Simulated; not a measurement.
Records of electronic-structure calculations.

**Hf(0001) + 1 layer Sc(0001) / 4.0 Å vacuum / Hf(0001) under bias**

The cell holds 21 atoms: 20 Hf and 1 Sc. Its edges and angles: a = 3.197 Å, b = 3.197 Å, c = 66.196 Å, α = 90.0°, β = 90.0°, γ = 120.0°. It derives from Hf and Sc. Regions: left lead, 11 atoms (10 Hf and 1 Sc); right lead, 10 atoms (10 Hf). Vacuum lies along c.

- method: plane-wave DFT, PBE, PAW files; density and current solved under bias between two reservoirs (Landauer), atoms on ideal sites; PAW set soft_1 (and 1 further level or step)
- program: unnamed code
- settings of one run: cutoff 420 eV, 7×7×1 k-mesh, Fermi-Dirac occupations, smearing width 0.1 eV, lead face Hf(0001), overlayer Sc(0001), overlayer layers 1, gap 4 A, plane to plane, PAW set soft 1
- cost: 1 run, 17 min in all on 4 threads of Intel Xeon Platinum 8559C (Emerald Rapids), shared host (the runs of this entry)
- notes: The program’s warnings: xc potential rough in thin density. Spin-orbit coupling is left out, which matters for Hf.
- conductance at 0 V: 7.3e13 S/m²
- current density at -1 V: -5.04e13 A/m²
- current density at -0.5 V: -2.30e13 A/m²
- current density at 0.5 V: 1.40e13 A/m²
- current density at 1 V: 4.10e13 A/m²
- voltage drop at 1 V: 0.824 V

The junction passes 4.1e13 A/m² at 1 V and has a conductance of 7.3e13 S/m² at 0 V. With 0.084 G0 per surface cell the junction lies between tunnelling and contact.

[Hosts, paths, dates, database ids (printed as entryN), source tags and the programs' standing remarks are cut or masked in the printed files.]
